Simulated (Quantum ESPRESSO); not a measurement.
# Cd2SeS (invented, CuAu-ordered zincblende type): band edges, effective masses and transport, part 5 of 6

Aim: where do the bands of Cd2SeS (invented, CuAu-ordered zincblende type) have their extrema, how heavy are electrons and holes, and what Seebeck coefficient follows?

Quantum ESPRESSO 7.5; DFT PBE, scalar-relativistic, plane waves, GBRV ultrasoft pseudopotentials.

So far, gap on the ground-state mesh (eV): step 2 (a first look on a coarse mesh) 0.798; step 3 (relaxing the structure) 0.684. The relaxed cell has a = 4.284, c = 6.058 Å (conventional setting).

## (6) Bands along a path

The levels are followed along a path through the zone.

A path through the symmetry points, for the eye.

File bands.in:

```
&CONTROL
  verbosity = 'high'
  calculation = 'bands'
  prefix      = 'x'
  outdir      = './tmp'
  pseudo_dir  = './pseudo'
/
&SYSTEM
  nbnd = 28
  ibrav       = 0
  nat         = 4
  ntyp        = 3
  ecutwfc     = 40.0
  ecutrho     = 240.0
  occupations = 'fixed'
/
&ELECTRONS
  diago_full_acc = .true.
  diago_thr_init = 1.0d-9
  conv_thr         = 1.0d-12
  mixing_beta      = 0.7
  electron_maxstep = 100
/
ATOMIC_SPECIES
 S      32.0600  S.upf
 Se     78.9710  Se.upf
 Cd    112.4140  Cd.upf
CELL_PARAMETERS angstrom
     4.284436244    0.000000000    0.000000000
     0.000000000    4.284436244    0.000000000
     0.000000000    0.000000000    6.058350992
ATOMIC_POSITIONS crystal
 S      0.000000000   0.000000000   0.000000000
 Se     0.500000000   0.500000000   0.500000000
 Cd     0.000000000   0.500000000   0.238029078
 Cd     0.500000000   0.000000000   0.761970922
K_POINTS crystal
 75
   0.000000000  0.000000000  0.000000000 1
   0.000000000  0.062500000  0.000000000 1
   0.000000000  0.125000000  0.000000000 1
   0.000000000  0.187500000  0.000000000 1
   0.000000000  0.250000000  0.000000000 1
   0.000000000  0.312500000  0.000000000 1
   0.000000000  0.375000000  0.000000000 1
   0.000000000  0.437500000  0.000000000 1
      [... 67 more points cut here ...]
```

On the command line:

```console
> OMP_NUM_THREADS=1 mpirun -n 4 pw.x -nk 4 -in bands.in > bands.out
```

Output:

```text
[banner, memory and clock lines left out]
Program PWSCF v.7.5

     Atomic positions and unit cell read from directory:
     ./tmp/x.save/

     Message from routine setup:
     using ibrav=0 with symmetry is DISCOURAGED, use correct ibrav instead

     G-vector sticks info

     bravais-lattice index     =            0
     lattice parameter (alat)  =       8.0964  a.u.
     unit-cell volume          =     750.4788 (a.u.)^3
     number of atoms/cell      =            4
     number of atomic types    =            3
     number of electrons       =        36.00
     number of Kohn-Sham states=           28
     kinetic-energy cutoff     =      40.0000  Ry
     charge density cutoff     =     240.0000  Ry
     Exchange-correlation= SLA  PW   PBE  PBE
                           (   1   4   3   4   0   0   0)

     celldm(1)=   8.096411  celldm(2)=   0.000000  celldm(3)=   0.000000
     celldm(4)=   0.000000  celldm(5)=   0.000000  celldm(6)=   0.000000

     crystal axes: (cart. coord. in units of alat)
               a(1) = (   1.000000   0.000000   0.000000 )
               a(2) = (   0.000000   1.000000   0.000000 )
               a(3) = (   0.000000   0.000000   1.414037 )

     reciprocal axes: (cart. coord. in units 2 pi/alat)
               b(1) = (  1.000000  0.000000  0.000000 )
               b(2) = (  0.000000  1.000000  0.000000 )
               b(3) = (  0.000000  0.000000  0.707195 )

     PseudoPot. # 1 for S  read from file:
     ./pseudo/S.upf
     Pseudo is Ultrasoft + core correction, Zval =  6.0
     Using radial grid of  907 points,  6 beta functions with:
                l(1) =   0
                l(2) =   0
                l(3) =   1
                l(4) =   1
                l(5) =   2
                l(6) =   2
     Q(r) pseudized with  8 coefficients,  rinner =    1.300   1.300   1.300
                                                       1.300   1.300

     PseudoPot. # 2 for Se read from file:
     ./pseudo/Se.upf
     Pseudo is Ultrasoft + core correction, Zval =  6.0
     Using radial grid of  877 points,  6 beta functions with:
                l(1) =   0
                l(2) =   0
                l(3) =   1
                l(4) =   1
                l(5) =   2
                l(6) =   2
     Q(r) pseudized with  8 coefficients,  rinner =    1.300   1.300   1.300
                                                       1.300   1.300

     PseudoPot. # 3 for Cd read from file:
     ./pseudo/Cd.upf
     Pseudo is Ultrasoft + core correction, Zval = 12.0
     Using radial grid of  889 points,  6 beta functions with:
                l(1) =   0
                l(2) =   0
                l(3) =   1
                l(4) =   1
                l(5) =   2
                l(6) =   2
     Q(r) pseudized with  6 coefficients,  rinner =    1.000   1.000   1.000
                                                       1.000   1.000

     atomic species   valence    mass     pseudopotential
     S                 6.00    32.06000     S ( 1.00)
     Se                6.00    78.97100     Se( 1.00)
     Cd               12.00   112.41400     Cd( 1.00)

      8 Sym. Ops. (no inversion) found

   Cartesian axes

     site n.     atom                  positions (alat units)
         1        S      tau(   1) = (   0.0000000   0.0000000   0.0000000  )
         2        Se     tau(   2) = (   0.5000000   0.5000000   0.7070185  )
         3        Cd     tau(   3) = (   0.0000000   0.5000000   0.3365819  )
         4        Cd     tau(   4) = (   0.5000000   0.0000000   1.0774550  )

   Crystallographic axes

     site n.     atom                  positions (cryst. coord.)
         1        S      tau(   1) = (  0.0000000  0.0000000  0.0000000  )
         2        Se     tau(   2) = (  0.5000000  0.5000000  0.5000000  )
         3        Cd     tau(   3) = (  0.0000000  0.5000000  0.2380291  )
         4        Cd     tau(   4) = (  0.5000000  0.0000000  0.7619709  )

     number of k points=    75
                       cart. coord. in units 2pi/alat
        k(    1) = (   0.0000000   0.0000000   0.0000000), wk =   0.0266667
        k(    2) = (   0.0000000   0.0625000   0.0000000), wk =   0.0266667
        k(    3) = (   0.0000000   0.1250000   0.0000000), wk =   0.0266667
        k(    4) = (   0.0000000   0.1875000   0.0000000), wk =   0.0266667
        k(    5) = (   0.0000000   0.2500000   0.0000000), wk =   0.0266667
        k(    6) = (   0.0000000   0.3125000   0.0000000), wk =   0.0266667
        [...]

                       cryst. coord.
        k(    1) = (   0.0000000   0.0000000   0.0000000), wk =   0.0266667
        k(    2) = (   0.0000000   0.0625000   0.0000000), wk =   0.0266667
        k(    3) = (   0.0000000   0.1250000   0.0000000), wk =   0.0266667
        k(    4) = (   0.0000000   0.1875000   0.0000000), wk =   0.0266667
        k(    5) = (   0.0000000   0.2500000   0.0000000), wk =   0.0266667
        k(    6) = (   0.0000000   0.3125000   0.0000000), wk =   0.0266667
        [...]

     Dense  grid:    47029 G-vectors     FFT dimensions: (  40,  40,  60)

     Smooth grid:    25739 G-vectors     FFT dimensions: (  36,  36,  48)

     Dynamical RAM for                 wfc:       1.37 MB

     Dynamical RAM for     wfc (w. buffer):       1.37 MB

     Dynamical RAM for           str. fact:       2.15 MB

     Dynamical RAM for           local pot:       0.00 MB

     Dynamical RAM for          nlocal pot:       3.52 MB

     Dynamical RAM for                qrad:       3.73 MB

     Dynamical RAM for          rho,v,vnew:       4.35 MB

     Dynamical RAM for           G-vectors:       2.89 MB

     Dynamical RAM for          h,s,v(r/c):       0.14 MB

     Dynamical RAM for          <psi|beta>:       0.03 MB

     Dynamical RAM for                 psi:       2.74 MB

     Dynamical RAM for                hpsi:       2.74 MB

     Dynamical RAM for                spsi:       2.74 MB

     Dynamical RAM for      wfcinit/wfcrot:       2.76 MB

     Dynamical RAM for           addusdens:      34.26 MB

     Check: negative core charge=   -0.000001

     The potential is recalculated from file :
     ./tmp/x.save/charge-density

     negative rho (up, down):  4.399E-02 0.000E+00
     Starting wfcs are   26 randomized atomic wfcs +    2 random wfcs

     Band Structure Calculation
     Davidson diagonalization with overlap

     Computing kpt #:     1  of    19 on this pool

     Computing kpt #:     2  of    19 on this pool

     Computing kpt #:     3  of    19 on this pool

     Computing kpt #:     4  of    19 on this pool

     Computing kpt #:     5  of    19 on this pool

     Computing kpt #:     6  of    19 on this pool

     Computing kpt #:     7  of    19 on this pool

     Computing kpt #:     8  of    19 on this pool

     Computing kpt #:     9  of    19 on this pool

     Computing kpt #:    10  of    19 on this pool

     Computing kpt #:    11  of    19 on this pool

     Computing kpt #:    12  of    19 on this pool

     Computing kpt #:    13  of    19 on this pool

     Computing kpt #:    14  of    19 on this pool

     Computing kpt #:    15  of    19 on this pool

     Computing kpt #:    16  of    19 on this pool

     Computing kpt #:    17  of    19 on this pool

     Computing kpt #:    18  of    19 on this pool

     Computing kpt #:    19  of    19 on this pool

     ethr =  1.00E-09,  avg # of iterations = 39.7

     End of band structure calculation

          k = 0.0000 0.0000 0.0000 (  3227 PWs)   bands (ev):

    -7.3580  -6.8794  -2.7985  -2.7985  -2.7961  -2.6133  -2.5343  -2.5343
    -2.4331  -2.4323  -2.3675  -2.0698   1.0501   3.1116   3.1116   4.8514
     4.8978   4.8978   5.5820   8.2951   8.8284  11.0774  11.0774  11.0833
    13.7883  14.9846  14.9846  15.1386

          k = 0.0000 0.0625 0.0000 (  3229 PWs)   bands (ev):

    -7.3490  -6.8794  -2.7962  -2.7918  -2.7914  -2.6135  -2.5372  -2.5346
    -2.4330  -2.4323  -2.3698  -2.0594   1.0557   3.0390   3.1320   4.5939
     4.8100   4.8889   5.8679   8.3813   8.8982  11.0055  11.1009  11.1408
    13.7163  14.7904  14.8530  15.2992

          k = 0.0000 0.1250 0.0000 (  3195 PWs)   bands (ev):

    -7.3227  -6.8799  -2.7891  -2.7796  -2.7697  -2.6166  -2.5456  -2.5308
    -2.4349  -2.4303  -2.3763  -2.0326   1.0704   2.8571   3.1920   4.0889
     4.6870   4.8619   6.3248   8.5518   9.1494  10.8407  11.1698  11.2935
    13.5416  14.3808  14.5041  15.3668

          k = 0.0000 0.1875 0.0000 (  3192 PWs)   bands (ev):

    -7.2815  -6.8822  -2.7778  -2.7619  -2.7314  -2.6254  -2.5590  -2.5176
    -2.4379  -2.4267  -2.3858  -2.0016   1.0881   2.6454   3.2877   3.5674
     4.4882   4.8154   6.7833   8.6988   9.5706  10.6807  11.2788  11.4785
    13.3502  13.9282  14.0525  14.9547

     [... levels at further points cut ...]
          k = 0.5000 0.5000 0.3536 (  3208 PWs)   bands (ev):

    -6.9103  -6.8512  -2.6394  -2.6157  -2.6157  -2.5721  -2.4621  -2.4621
    -2.4234  -2.4234  -1.9705  -1.9290   1.1205   1.1205   2.7308   2.8252
     2.8252   2.8890   9.8105   9.8105  10.1442  10.2365  11.5197  11.6671
    12.7184  12.7184  15.2532  15.2532

     XML data file, pseudopotentials, collected wavefunctions
```

Elapsed: 17 s, on 4 MPI ranks of AMD EPYC 9R14 (Zen 4), shared host; peak memory 0.1 GiB; 66 s of CPU time.

The electronic bands at the labelled points (eV, zero at the Fermi or highest occupied level of the dense run; v1 is the highest filled band, c1 the lowest empty one):

```tsv
point	v4	v3	v2	v1	c1	c2	c3	c4
Γ	-1.79	-0.05	0.00	0.00	0.68	3.40	3.93	6.18
halfway	-1.83	-1.49	-0.67	-0.15	2.33	3.92	5.09	5.71
X	-1.94	-1.90	-1.00	-0.48	3.71	3.84	5.71	6.08
halfway	-1.87	-1.79	-1.65	-1.32	3.92	4.21	4.51	4.51
M	-1.91	-1.74	-1.74	-1.60	3.18	3.58	3.94	3.94
halfway	-2.12	-2.01	-0.98	-0.95	3.21	4.47	4.93	5.35
Γ	-1.79	-0.05	0.00	0.00	0.68	3.40	3.93	6.18
halfway	-1.59	-1.16	-0.29	-0.29	1.91	3.58	3.98	5.51
Z	-1.23	-1.23	-0.72	-0.72	3.22	3.26	4.43	4.56
halfway	-1.11	-1.02	-0.83	-0.59	3.02	3.17	5.56	5.86
R	-0.99	-0.76	-0.70	-0.46	2.46	2.66	6.56	6.57
halfway	-2.02	-1.69	-1.19	-1.13	3.78	4.03	5.57	5.67
A	-2.17	-2.07	-2.07	-2.01	4.91	4.91	5.25	5.34
halfway	-2.08	-1.77	-0.80	-0.69	3.78	3.81	5.79	6.08
Z	-1.23	-1.23	-0.72	-0.72	3.22	3.26	4.43	4.56
jump to X	-1.94	-1.90	-1.00	-0.48	3.71	3.84	5.71	6.08
halfway	-1.31	-1.27	-1.00	-0.47	3.06	3.23	6.04	6.20
R	-0.99	-0.76	-0.70	-0.46	2.46	2.66	6.56	6.57
jump to M	-1.91	-1.74	-1.74	-1.60	3.18	3.58	3.94	3.94
halfway	-2.04	-1.91	-1.91	-1.81	3.95	4.19	4.38	4.38
A	-2.17	-2.07	-2.07	-2.01	4.91	4.91	5.25	5.34
```

The electronic bands as a text plot (rows in eV, shown from -4.3 to 3.9 only):

```
    3.8 | +++  +  +++++       +             +      ++   ++   ++
    3.4 |+    +      ++++    +++++++++     +        ++++ +   +
    3.1 |    +      ++   +        +++++   +               +
    2.7 |                 ++     +    +++++                ++
    2.4 |   +                           +                   +
    2.1 |                   +   +
    1.7 |  +
    1.4 | +
    1.0 |+                   + +
    0.7 |                     +
    0.3 |
    0.0 |****                ***
   -0.3 |*** ***            ** **      **               *****
   -0.7 | * *   *         **     **********        *****    *
   -1.0 |     ** *       *  *   *   *********     *  ********
   -1.4 |  ***  ****   **        ****     **     *  ****  *
   -1.7 |**** * *******   ** *****         **** *  **   **   **
   -2.0 | *   ****  *********     *         ********    *    ****
   -2.4 |  ***           *         *         ** ***   **
   -2.7 |    *                    * **               ***
   -3.1 |     *         *        *   *              *
   -3.4 |      ****    *        *     *           **    **
   -3.8 |******   **************      **   ********      **  ****
   -4.1 |                              ******             ***
         Γ     X     M        Γ   Z      R     A       Z|X R|M  A
```

The path shows a direct gap of 0.68 eV (valence top at Γ, conduction bottom at Γ).

(Continued in part 6 of 6.)

[Launcher and loader lines and one remark on files are left out of these logs.]

[Logs are printed without paths, hosts, clocks, repeated set-up lines and the standing remarks that a program may print on its own settings, such as how far it seeks lower states.]

[Hosts, paths, dates, database ids (printed as entryN), source tags and the programs' standing remarks are cut or masked in the printed files.]
